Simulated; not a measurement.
Computed results, one entry a study.

### SiBi (built on the sites of a database entry of SnSb): from the cell to its phonons

Symmetry: Fm-3m, No. 225, cubic system. The conventional cell has a = 5.762 Å, b = 5.762 Å, c = 5.762 Å, α = 90.00°, β = 90.00°, γ = 90.00°. Si has 6 Bi at 2.88 Å nearest. Nearest to Bi lie 6 Si at 2.88 Å. Farther neighbours are not listed.

| Item | Value |
| --- | --- |
| method | DFT LDA, scalar-relativistic, plane waves, PAW |
| program | unnamed code |
| settings of one run | cutoff 420 eV, 12×12×12 k-mesh, 4×4×4 q-mesh, Methfessel-Paxton occupations, smearing width 0.2 eV |
| cost | 5 runs, 8.7 min in all on 4 threads of Arm Neoverse N1, shared host (the runs of this entry) |
| notes | The structure was built from a prototype and need not be the compound’s stable phase. The program’s warnings: eigensolver not converged. With no gap, or one that is small against the smearing, the frequencies hang on the k mesh and the smearing, most of all near Kohn anomalies. The phonon runs are without spin polarisation, although the cell has an odd electron count. Spin-orbit coupling is left out, which can matter for the heavy elements here. A phonon run warned that its eigensolver left some bands unconverged in a pass. The starting cell was built on a prototype and not taken from a measurement, so the phase need not exist. These are harmonic frequencies at zero temperature: anharmonic shifts, linewidths and thermal expansion are left out. |
| space group after relaxation (within 0.01 Å) | Fm-3m |
| volume per atom | 23.9 Å³ |
| electronic character | no gap on this mesh |
| highest optical mode at the zone centre (no LO-TO term) | 140 cm⁻¹ |
| lowest optical zone-centre mode | 140 cm⁻¹ |
| lowest mode on the q mesh (acoustic modes at Γ apart) | 28.8 cm⁻¹ |
| highest frequency on the path or at a solved wavevector | 261 cm⁻¹ |
| zero-point energy per atom | 23.7 meV |
| heat capacity at 300 K | 24.0 J/(mol atoms K) |
| vibrational entropy at 300 K | 41.9 J/(mol atoms K) |
| Debye temperature (second moment) | 268 K |
| imaginary modes on the 4×4×4 q mesh | none |

The structure is a minimum as far as tested: no mode is imaginary at the 8 irreducible wavevectors of the 4×4×4 mesh, and the softest away from the acoustic zeros lies at 29 cm⁻¹. The optical modes at Γ form one degenerate level at 140 cm⁻¹.

[Hosts, paths, dates, database ids (printed as entryN), source tags and the programs' standing remarks are cut or masked in the printed files.]
